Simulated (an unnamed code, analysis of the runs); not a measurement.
# linear Sc chain: one bond drawn out, part 3 of 5

Aim: how does the conductance of a linear Sc chain fall as one bond is opened?

unnamed code; DFT revPBE, plane waves, PAW; relaxation of a chain's period (the session's first sound run).

So far, conductance of the junction (G₀): step 4 (transmission between the leads, stretch of the bond -0.2 Å) 2.33. Also conductance of the lead as this run defines it (G₀): step 3 (the perfect wire) 2.65.

## (5) The open system, stretch of the bond 0.3 Å

Level of this step: DFT revPBE, plane waves, PAW; transmission of a junction in a chain (unnamed code).

The bond is now opened by 0.3 Å, the other bonds kept.

The cell differs from the one that the last finished run ended in (c 35.589 → 36.089 Å).

The input, input.yaml:

```yaml
crystal:
  lattice:
    - [7.5, 0.0, 0.0]
    - [0.0, 7.5, 0.0]
    - [0.0, 0.0, 36.0888926251]
  atoms:
    - { symbol: Sc, position: [0.5, 0.5, 0.0], spin: 1.06 }
    - { symbol: Sc, position: [0.5, 0.5, 0.082640599], spin: 1.06 }
    - { symbol: Sc, position: [0.5, 0.5, 0.165281199], spin: 1.06 }
    - { symbol: Sc, position: [0.5, 0.5, 0.247921798], spin: 1.06 }
    - { symbol: Sc, position: [0.5, 0.5, 0.330562398], spin: 1.06 }
    - { symbol: Sc, position: [0.5, 0.5, 0.413202997], spin: 1.06 }
    - { symbol: Sc, position: [0.5, 0.5, 0.504156404], spin: 1.06 }
    - { symbol: Sc, position: [0.5, 0.5, 0.586797003], spin: 1.06 }
    - { symbol: Sc, position: [0.5, 0.5, 0.669437602], spin: 1.06 }
    - { symbol: Sc, position: [0.5, 0.5, 0.752078202], spin: 1.06 }
    - { symbol: Sc, position: [0.5, 0.5, 0.834718801], spin: 1.06 }
    - { symbol: Sc, position: [0.5, 0.5, 0.917359401], spin: 1.06 }
magnetization:
  spin_polarized: true
kpoints:
  mp_grid: { grid: [1, 1, 4] }
scf:
  occupations: { method: fermi_dirac, width: 0.05 }
hamiltonian:
  xc: revpbe
output:
  transmission:
    e_range: [-2, 2]
    de: 0.035
    kmesh: [1, 1]
    reduced_basis: true
    leads: [[11, 0]]
  dos: { projected: true, e_range: [-4, 3] }
  write_potential: true
  write_density: true
  volumetric_format: npy
```

The run is started by

```sh
$ dft run input.yaml --threads 4 --pin off --max-ram 8192MiB --backend cpu --events-out ev --progress --plain --runs-dir out
```

Numbers of over 12 decimals in the logs are rounded to 6 here.

The program printed:

```text
[...]
Crystal: 12 atoms, lattice volume = 2030.000 Å³
Basis set: ecut = 420 eV, 39745 PW (Γ)
Bands: 87, of which v1, the nominal top of the filled ones, is band 66 counted from 1 (65 counted from 0)
Symmetry: 16 space group operations
[...]
k-points: 3 of 4
[...]
Starting moments: Σ|m| = 12.72 μB on 12 of 12 sites
[...]
SCF iter   1: F=—  HF=-25632.489470 eV  |F-HF|=—  |Δ(HF+E_count)|=         —  Δρ=1.51e-2 (↑1.51e-2 ↓4.95e-3)  dr2=1.39e1  dr2_m=7.75e-1  M=17.639 μB ∫|m|=17.639 μB  β_m=0.30  ethr=3.10e-3  ⟨swp⟩=8.0  Hψ=4826  notcnv=0
[...]
SCF iter  13: F=-25634.704700 eV  HF=-25634.704700 eV  |F-HF|=1.31e-8  |Δ(HF+E_count)|=   5.12e-7  Δρ=7.05e-7 (↑7.05e-7 ↓5.25e-7)  dr2=2.43e-8  dr2_m=4.45e-9  M=20.819 μB ∫|m|=20.819 μB  ethr=5.33e-11  ⟨swp⟩=10.3  Hψ=3235  notcnv=0
SCF 1 converged in 13 iterations: F = -25634.704700 eV  dr2 = 2.43e-8
[...]
transmission: 90 of 540 steps passed
transmission: 135 of 540 steps passed
[...]
transmission: 540 of 540 steps passed
[...]
SCF converged after 13 iterations
Magnetization: 20.8190 μB (76.4095 up, 55.5905 down)
Absolute magnetization: 20.8190 μB (∫|ρ↑−ρ↓|, with the PAW one-centre terms)
[...]
Per-site moments (μB) at R_I (Å): [(1.067244, 1.230243), (1.073558, 1.230243), (1.061714, 1.230243), (1.076682, 1.230243), (1.062427, 1.230243), (1.040599, 1.230243), (1.040599, 1.230243), (1.062427, 1.230243), (1.076682, 1.230243), (1.061714, 1.230243), (1.073558, 1.230243), (1.067244, 1.230243)]
Free energy (F): -25634.704700 eV
[...]
Internal energy: -25634.443958 eV  (E = F + TS)
E sigma→0 (E₀):  -25634.574329 eV
Entropy (-TS):   -0.260743 eV (-21.729 meV/atom)
Fermi energy:    -0.886846 eV
[...]
--- Band table (eV; the first three rows and the last of 6) ---
  k-point 0 ↑: bands = [... 62 lower, -1.6028, -1.4694, -1.4694, -1.4342, -1.4342, -1.3218, -1.2283, -1.1850, ... 31 higher]
  k-point 1 ↑: bands = [... 62 lower, -1.5205, -1.5205, -1.3762, -1.3762, -1.3687, -1.3167, -1.2544, -1.1978, ... 31 higher]
  k-point 2 ↑: bands = [... 62 lower, -1.5622, -1.5622, -1.3201, -1.3201, -1.3089, -1.2748, -1.2584, -1.2584, ... 31 higher]
  k-point 2 ↓: bands = [... 62 lower, -0.2889, -0.2889, -0.2653, -0.2624, -0.2624, -0.2581, -0.2375, -0.2178, ... 31 higher]
--- Transmission ---
  basis      : 497 plane waves across, 45 finite elements along
  points     : 1, standing for a mesh of 1 x 1
[...]
filled         : 8.7 meV under the level at which it is neutral
    channels       : 4.000000e0 up, 1.000000e0 down
[...]
junction   : crystal 0 to crystal 0, -1.49 to 31.62 Å
    transmission   : 3.161287e0 up, 9.754068e-1 down
[...]
conductance    : 3.0236e14 S/m² at 300 K (3.0286e14 on every other energy)
[...]
resistance     : 2.5579e-4 Ω µm² beyond half of each lead's own
```

Elapsed: 44 s, on 4 threads of AMD EPYC 9R45, shared host; peak memory 4.2 GiB.

Numbers from this step:

```yaml
energy_at_zero_smearing: -25634.5743 eV
total_moment: 20.82 μB
absolute_moment: 20.82 μB
transmission_at_the_energy_nearest_the_fermi_level_spin_up: 3.161
transmission_at_the_energy_nearest_the_fermi_level_spin_down: 0.9754
step_of_the_lead_s_hamiltonian: 24.3 meV
conductance_of_the_lead_as_this_run_defines_it: 2.667 G₀
conductance_of_the_junction: 2.195 G₀
```

Transmission against energy, zero at the Fermi level:

| energy (eV) | spin up | spin down |
| --- | --- | --- |
| -2.000 | 0.962 | 0 |
| -1.895 | 0.967 | 0.982 |
| -1.790 | 0.973 | 0.999 |
| -1.685 | 0.978 | 0.998 |
| -1.615 | 0.980 | 0.995 |
| -1.510 | 0.983 | 0.985 |
| -1.405 | 0.984 | 0.968 |
| -1.300 | 0.985 | 0.946 |
| -1.195 | 0.987 | 0.931 |
| -1.090 | 0.988 | 0.933 |
| -0.985 | 0.990 | 0.949 |
| -0.915 | 0.991 | 0.961 |
| -0.810 | 1.96 | 0.974 |
| -0.705 | 2.34 | 0.979 |
| -0.600 | 2.71 | 0.977 |
| -0.495 | 2.63 | 0.969 |
| -0.390 | 2.92 | 0.959 |
| -0.285 | 3.11 | 0.953 |
| -0.215 | 3.20 | 0.953 |
| -0.110 | 3.25 | 0.962 |
| -0.005 | 3.16 | 0.975 |
| 0.100 | 4.03 | 0.989 |
| 0.205 | 5.01 | 0.997 |
| 0.310 | 4.78 | 1.000 |
| 0.415 | 4.82 | 1.68 |
| 0.485 | 4.98 | 2.84 |
| 0.520 | 5.03 | 3.13 |
| 0.590 | 4.80 | 3.44 |
| 0.695 | 3.98 | 4.78 |
| 0.800 | 2.32 | 5.72 |
| 0.835 | 2.10 | 5.85 |
| 0.905 | 1.88 | 5.79 |
| 1.010 | 1.67 | 5.38 |
| 1.115 | 1.50 | 5.42 |
| 1.185 | 1.39 | 5.28 |
| 1.290 | 0.893 | 4.25 |
| 1.395 | 0 | 3.71 |
| 1.500 | 0 | 1.66 |
| 1.605 | 0 | 1.53 |
| 1.710 | 0 | 1.000 |
| 1.815 | 0.998 | 0.989 |
| 1.885 | 1.38 | 0.978 |

Projected DOS an atom over height of the atomic layer and energy from the Fermi level. Layers: Sc Sc Sc Sc Sc Sc Sc Sc Sc Sc Sc Sc (hydrogen named only where alone); broadened by a Gaussian of 0.15 eV, since few k-points sample the long cell.

Ten even steps from '_' (0.00 states/eV) to '@' (5.55 states/eV), each cell a mean:
```
--::::::----::::::--::::
++++++++****++++++++++++
**##****%%%%****##**####
%%%%%%%%@@@@%%%%%%%%%%%%
##%%####%%%%####%%##%%%%
++**++++****++++**++++++
--------====------------
------------------------
------------------------
::--::--::::--::--::----
........____............
____..________..________
......__....__..........
........................
________________________
________________________
________________________
________________________
________________________
________________________
________________________
________________________
```
Columns: height of the atomic layer (Å) from 2.98 to 36.1; rows upwards: energy from the Fermi level (eV) from -3.98 to 1.47.

The conductance is 2.20 G₀, with 4 spin-up and 1 spin-down channels open in the lead. The conductance is 0.94 times that of the last run that gave one. The lead's Hamiltonian steps by 24.3 meV, which the program lets pass, though it counts in the error estimate. The largest term of the program's error estimate is 5 %.

## (6) Conductance and thermopower from T(E)

This step: Landauer integrals over the computed T(E), interpolated linearly between its energies (analysis of the runs above).

Conductance and thermopower are moments of T(E) over the thermal window; sliding the window along E stands for a gate that leaves T(E) rigid.

This step gave:

```
conductance at 300 K, interpolated from T(E) : 2.225 G₀
thermopower at 300 K                         : -9.972 μV/K
Lorenz number over L0                        : 1.030
spin polarisation of the transmission        : 53.91 %
```

T(E) held rigid; rough near sharp steps of T(E). The conductance at 300 K by shift of the leads' level:

| shift of the leads' level (eV) | conductance at 300 K (G₀) |
| --- | --- |
| -1.65 | 0.988 |
| -1.55 | 0.985 |
| -1.40 | 0.975 |
| -1.30 | 0.966 |
| -1.20 | 0.960 |
| -1.10 | 0.961 |
| -0.95 | 0.997 |
| -0.85 | 1.28 |
| -0.75 | 1.56 |
| -0.65 | 1.76 |
| -0.50 | 1.81 |
| -0.40 | 1.90 |
| -0.30 | 2.02 |
| -0.15 | 2.10 |
| -0.05 | 2.12 |
| 0.05 | 2.41 |
| 0.15 | 2.60 |
| 0.30 | 2.92 |
| 0.40 | 3.20 |
| 0.50 | 3.87 |
| 0.65 | 4.11 |
| 0.75 | 3.94 |
| 0.85 | 3.91 |
| 0.95 | 3.69 |
| 1.10 | 3.36 |
| 1.20 | 3.17 |
| 1.30 | 2.44 |
| 1.40 | 1.59 |
| 1.55 | 0.812 |
| 1.65 | 0.628 |

T(E) held rigid; rough near sharp steps of T(E). Thermopower at 300 K against shift of the leads' level:

shift of the leads' level (eV), thermopower at 300 K (μV/K) and a bar from the least value:
```
     -1.6        0.2 #######
     -1.4        0.7 ########
     -1.2        0.2 #######
     -1.0       -2.5 ######
     -0.8      -13.9 
     -0.6       -2.6 ######
     -0.4       -5.6 ####
     -0.2       -1.6 ######
      0.0      -10.0 ##
      0.2       -8.3 ###
      0.4      -12.0 #
      0.6       -0.8 #######
      0.8        0.1 #######
      1.0        5.6 ##########
      1.2       11.6 #############
      1.4       44.0 ##############################
      1.6       18.4 #################
```

The two levels move by half the bias each and T(E) is held rigid. Current from the zero-bias T(E) against bias:

| bias (V) | current from the zero-bias T(E) (μA) |
| --- | --- |
| 0.000 | 0 |
| 0.100 | 17.4 |
| 0.200 | 35.1 |
| 0.300 | 53.1 |
| 0.400 | 71.6 |
| 0.500 | 90.7 |
| 0.600 | 110 |
| 0.700 | 129 |
| 0.800 | 148 |
| 0.900 | 169 |
| 1.000 | 190 |
| 1.100 | 212 |
| 1.200 | 235 |
| 1.300 | 258 |
| 1.400 | 281 |
| 1.500 | 303 |
| 1.600 | 324 |
| 1.700 | 344 |
| 1.800 | 364 |
| 1.900 | 382 |
| 2.000 | 400 |

By hand, Mott's formula: S = −(π²k²T/3e) d ln T/dE, and π²k²T/3e = 7.33 μV/K × eV at 300 K. The computed T is 4.20 at -0.075 eV and 5.07 at +0.065 eV (both spins added), so d ln T/dE ≈ 1.35 per eV and S ≈ -9.88 μV/K, against -9.97 from the integrals.

The thermopower is -9.97 μV/K. The Lorenz ratio is 1.03, where the Wiedemann-Franz law gives 1. Moving the level by up to 0.1 eV either way gives -10.0 to -0.80 μV/K.

## (7) The open system, stretch of the bond 0.7 Å

This step: DFT revPBE, plane waves, PAW; transmission of a junction in a chain (unnamed code).

The bond is now opened by 0.7 Å, the other bonds kept.

The cell differs from the one that the last finished run ended in (c 36.089 → 36.489 Å).

input.yaml, the sections that differ from step 5:

```yaml
crystal:
  lattice:
    - [7.5, 0.0, 0.0]
    - [0.0, 7.5, 0.0]
    - [0.0, 0.0, 36.4888926251]
  atoms:
    - { symbol: Sc, position: [0.5, 0.5, 0.0], spin: 1.06 }
    - { symbol: Sc, position: [0.5, 0.5, 0.081734673], spin: 1.06 }
    - { symbol: Sc, position: [0.5, 0.5, 0.163469347], spin: 1.06 }
    - { symbol: Sc, position: [0.5, 0.5, 0.24520402], spin: 1.06 }
    - { symbol: Sc, position: [0.5, 0.5, 0.326938693], spin: 1.06 }
    - { symbol: Sc, position: [0.5, 0.5, 0.408673367], spin: 1.06 }
    - { symbol: Sc, position: [0.5, 0.5, 0.50959196], spin: 1.06 }
    - { symbol: Sc, position: [0.5, 0.5, 0.591326633], spin: 1.06 }
    - { symbol: Sc, position: [0.5, 0.5, 0.673061307], spin: 1.06 }
    - { symbol: Sc, position: [0.5, 0.5, 0.75479598], spin: 1.06 }
    - { symbol: Sc, position: [0.5, 0.5, 0.836530653], spin: 1.06 }
    - { symbol: Sc, position: [0.5, 0.5, 0.918265327], spin: 1.06 }
# magnetization, kpoints, scf, hamiltonian, output: as in step 5
```

The program printed:

```text
[...]
Crystal: 12 atoms, lattice volume = 2052.500 Å³
Basis set: ecut = 420 eV, 40097 PW (Γ)
Bands: 87, of which v1, the nominal top of the filled ones, is band 66 counted from 1 (65 counted from 0)
Symmetry: 16 space group operations
[...]
k-points: 3 of 4
[...]
Starting moments: Σ|m| = 12.72 μB on 12 of 12 sites
[...]
filled         : 5.7 meV under the level at which it is neutral
    channels       : 4.000000e0 up, 1.000000e0 down
[...]
junction   : crystal 0 to crystal 0, -1.49 to 32.02 Å
    transmission   : 1.870113e0 up, 9.934488e-1 down
[...]
conductance    : 2.1006e14 S/m² at 300 K (2.0988e14 on every other energy)
[...]
resistance     : 1.0424e-4 Ω µm² beyond half of each lead's own
[key lines of the parts left out:]
SCF converged after 16 iterations
Magnetization: 20.7155 μB (76.3578 up, 55.6422 down)
Free energy (F): -25634.600019 eV
Fermi energy:    -0.915387 eV
```

The job ended after 47 s (4 threads; peak memory 4.2 GiB; 2.8 min of CPU time).

Transmission against energy, zero at the Fermi level:

| energy (eV) | spin up | spin down |
| --- | --- | --- |
| -2.00 | 0.757 | 0 |
| -1.90 | 0.781 | 0.459 |
| -1.79 | 0.808 | 0.816 |
| -1.69 | 0.834 | 0.944 |
| -1.58 | 0.855 | 0.990 |
| -1.48 | 0.871 | 0.999 |
| -1.37 | 0.884 | 0.981 |
| -1.23 | 0.899 | 0.925 |
| -1.12 | 0.909 | 0.902 |
| -1.02 | 0.921 | 0.911 |
| -0.92 | 0.933 | 0.938 |
| -0.81 | 1.14 | 0.961 |
| -0.70 | 1.32 | 0.971 |
| -0.60 | 1.80 | 0.968 |
| -0.49 | 1.79 | 0.955 |
| -0.39 | 1.69 | 0.943 |
| -0.28 | 1.79 | 0.943 |
| -0.18 | 1.92 | 0.958 |
| -0.07 | 1.94 | 0.981 |
| -0.01 | 1.87 | 0.993 |
| 0.07 | 2.69 | 1.000 |
| 0.17 | 2.48 | 0.996 |
| 0.20 | 3.19 | 0.992 |
| 0.28 | 2.74 | 0.985 |
| 0.38 | 2.49 | 1.01 |
| 0.48 | 2.68 | 1.54 |
| 0.59 | 2.49 | 2.02 |
| 0.69 | 1.95 | 3.38 |
| 0.80 | 1.48 | 4.81 |
| 0.91 | 1.28 | 4.31 |
| 1.01 | 1.14 | 3.66 |
| 1.11 | 0.844 | 4.12 |
| 1.22 | 0.718 | 3.33 |
| 1.36 | 0 | 2.59 |
| 1.47 | 0 | 1.24 |
| 1.57 | 0 | 1.17 |
| 1.68 | 0 | 0.989 |
| 1.78 | 0.275 | 0.932 |
| 1.89 | 0.802 | 0.908 |
| 1.99 | 1.07 | 0.986 |

The conductance is 1.53 G₀, with 4 spin-up and 1 spin-down channels open in the lead. The conductance is 0.69 times that of the last run that gave one. The lead's Hamiltonian steps by 39.2 meV, which the program calls too much for a lead. The largest term of the program's error estimate is 10 %.

## (8) Transmission, stretch of the bond 1.2 Å

The bond is now opened by 1.2 Å, the other bonds kept.

The cell differs from the one that the last finished run ended in (c 36.489 → 36.989 Å).

input.yaml, the sections that differ from step 7:

```yaml
crystal:
  lattice:
    - [7.5, 0.0, 0.0]
    - [0.0, 7.5, 0.0]
    - [0.0, 0.0, 36.9888926251]
  atoms:
    - { symbol: Sc, position: [0.5, 0.5, 0.0], spin: 1.06 }
    - { symbol: Sc, position: [0.5, 0.5, 0.080629819], spin: 1.06 }
    - { symbol: Sc, position: [0.5, 0.5, 0.161259638], spin: 1.06 }
    - { symbol: Sc, position: [0.5, 0.5, 0.241889457], spin: 1.06 }
    - { symbol: Sc, position: [0.5, 0.5, 0.322519276], spin: 1.06 }
    - { symbol: Sc, position: [0.5, 0.5, 0.403149095], spin: 1.06 }
    - { symbol: Sc, position: [0.5, 0.5, 0.516221086], spin: 1.06 }
    - { symbol: Sc, position: [0.5, 0.5, 0.596850905], spin: 1.06 }
    - { symbol: Sc, position: [0.5, 0.5, 0.677480724], spin: 1.06 }
    - { symbol: Sc, position: [0.5, 0.5, 0.758110543], spin: 1.06 }
    - { symbol: Sc, position: [0.5, 0.5, 0.838740362], spin: 1.06 }
    - { symbol: Sc, position: [0.5, 0.5, 0.919370181], spin: 1.06 }
# magnetization, kpoints, scf, hamiltonian, output: as in step 7
```

The program printed:

```text
[...]
Crystal: 12 atoms, lattice volume = 2080.625 Å³
Basis set: ecut = 420 eV, 40739 PW (Γ)
Bands: 87, of which v1, the nominal top of the filled ones, is band 66 counted from 1 (65 counted from 0)
Symmetry: 16 space group operations
[...]
k-points: 3 of 4
[...]
Starting moments: Σ|m| = 12.72 μB on 12 of 12 sites
[...]
filled         : 5.9 meV under the level at which it is neutral
    channels       : 4.000000e0 up, 1.000000e0 down
[...]
junction   : crystal 0 to crystal 0, -1.49 to 32.52 Å
    transmission   : 1.135910e0 up, 9.321548e-1 down
[...]
conductance    : 1.4717e14 S/m² at 300 K (1.4689e14 on every other energy)
[...]
resistance     : 9.9640e-4 Ω µm² beyond half of each lead's own
[key lines of the parts left out:]
SCF converged after 15 iterations
Magnetization: 20.5674 μB (76.2837 up, 55.7163 down)
Free energy (F): -25634.421956 eV
Fermi energy:    -0.955558 eV
```

Run time: 51 s. Hardware: 4 threads; peak memory 4.3 GiB.

The conductance is 1.07 G₀, with 4 spin-up and 1 spin-down channels open in the lead. The conductance is 0.70 times that of the last run that gave one. The lead's Hamiltonian steps by 48.6 meV, which the program calls too much for a lead. The largest term of the program's error estimate is 10 %.

## (9) The open system, stretch of the bond 1.8 Å

The bond is now opened by 1.8 Å, the other bonds kept.

The cell differs from the one that the last finished run ended in (c 36.989 → 37.589 Å).

The input, input.yaml:

```yaml
crystal:
  lattice:
    - [7.5, 0.0, 0.0]
    - [0.0, 7.5, 0.0]
    - [0.0, 0.0, 37.5888926251]
  atoms:
    - { symbol: Sc, position: [0.5, 0.5, 0.0], spin: 1.06 }
    - { symbol: Sc, position: [0.5, 0.5, 0.079342793], spin: 1.06 }
    - { symbol: Sc, position: [0.5, 0.5, 0.158685586], spin: 1.06 }
    - { symbol: Sc, position: [0.5, 0.5, 0.238028378], spin: 1.06 }
    - { symbol: Sc, position: [0.5, 0.5, 0.317371171], spin: 1.06 }
    - { symbol: Sc, position: [0.5, 0.5, 0.396713964], spin: 1.06 }
    - { symbol: Sc, position: [0.5, 0.5, 0.523943243], spin: 1.06 }
    - { symbol: Sc, position: [0.5, 0.5, 0.603286036], spin: 1.06 }
    - { symbol: Sc, position: [0.5, 0.5, 0.682628829], spin: 1.06 }
    - { symbol: Sc, position: [0.5, 0.5, 0.761971622], spin: 1.06 }
    - { symbol: Sc, position: [0.5, 0.5, 0.841314414], spin: 1.06 }
    - { symbol: Sc, position: [0.5, 0.5, 0.920657207], spin: 1.06 }
magnetization:
  spin_polarized: true
kpoints:
  mp_grid: { grid: [1, 1, 4] }
scf:
  occupations: { method: fermi_dirac, width: 0.05 }
hamiltonian:
  xc: revpbe
output:
  transmission:
    e_range: [-2, 2]
    de: 0.035
    kmesh: [1, 1]
    reduced_basis: true
    leads: [[11, 0]]
  dos: { projected: true, e_range: [-4, 3] }
  write_potential: true
  write_density: true
  volumetric_format: npy
  elf: true
```

The program printed:

```text
[...]
Crystal: 12 atoms, lattice volume = 2114.375 Å³
Basis set: ecut = 420 eV, 41413 PW (Γ)
Bands: 87, of which v1, the nominal top of the filled ones, is band 66 counted from 1 (65 counted from 0)
Symmetry: 16 space group operations
[...]
k-points: 3 of 4
[...]
Starting moments: Σ|m| = 12.72 μB on 12 of 12 sites
[...]
filled         : 9.5 meV under the level at which it is neutral
    channels       : 4.000000e0 up, 1.000000e0 down
[...]
junction   : crystal 0 to crystal 0, -1.49 to 33.12 Å
    transmission   : 6.874937e-1 up, 5.262375e-1 down
[...]
conductance    : 8.4640e13 S/m² at 300 K (8.4566e13 on every other energy)
[...]
resistance     : 7.4381e-3 Ω µm² beyond half of each lead's own
[key lines of the parts left out:]
SCF converged after 16 iterations
Magnetization: 20.2878 μB (76.1439 up, 55.8561 down)
Free energy (F): -25634.233161 eV
Fermi energy:    -1.002132 eV
```

The job ended after 49 s (4 threads; peak memory 4.3 GiB).

The transmission by energy, zero at the Fermi level:

| energy (eV) | spin up | spin down |
| --- | --- | --- |
| -2.00 | 0.124 | 0 |
| -1.90 | 0.136 | 0.0138 |
| -1.79 | 0.153 | 0.0500 |
| -1.69 | 0.174 | 0.118 |
| -1.58 | 0.197 | 0.209 |
| -1.48 | 0.219 | 0.273 |
| -1.37 | 0.240 | 0.358 |
| -1.23 | 0.276 | 0.605 |
| -1.12 | 0.314 | 0.813 |
| -1.02 | 0.365 | 0.911 |
| -0.92 | 0.428 | 0.919 |
| -0.81 | 0.502 | 0.900 |
| -0.70 | 0.568 | 0.899 |
| -0.60 | 0.645 | 0.919 |
| -0.49 | 0.686 | 0.940 |
| -0.39 | 0.665 | 0.939 |
| -0.28 | 0.662 | 0.887 |
| -0.18 | 0.667 | 0.764 |
| -0.07 | 0.678 | 0.611 |
| -0.01 | 0.687 | 0.526 |
| 0.07 | 0.787 | 0.467 |
| 0.17 | 0.807 | 0.426 |
| 0.28 | 0.858 | 0.434 |
| 0.38 | 0.894 | 0.453 |
| 0.48 | 0.959 | 0.711 |
| 0.59 | 1.00 | 0.927 |
| 0.69 | 1.04 | 2.03 |
| 0.80 | 1.04 | 1.44 |
| 0.91 | 1.01 | 1.19 |
| 1.01 | 0.992 | 1.21 |
| 1.11 | 0.465 | 2.03 |
| 1.15 | 0.671 | 2.09 |
| 1.22 | 0.606 | 1.23 |
| 1.36 | 0 | 1.21 |
| 1.47 | 0 | 1.02 |
| 1.57 | 0 | 1.01 |
| 1.68 | 0 | 0.573 |
| 1.78 | 0.0485 | 0.585 |
| 1.89 | 0.184 | 0.888 |
| 1.99 | 0.280 | 0.630 |

The conductance is 0.614 G₀, with 4 spin-up and 1 spin-down channels open in the lead. The conductance is 0.58 times that of the last run that gave one. The lead's Hamiltonian steps by 61.4 meV, which the program calls too much for a lead. The largest term of the program's error estimate is 12 %.

[end of part 3 of 5]

[Logs are printed without paths, hosts, clocks, repeated set-up lines and the standing remarks that a program may print on its own settings, such as how far it seeks lower states.]

[Hosts, paths, dates, database ids (printed as entryN), source tags and the programs' standing remarks are cut or masked in the printed files.]
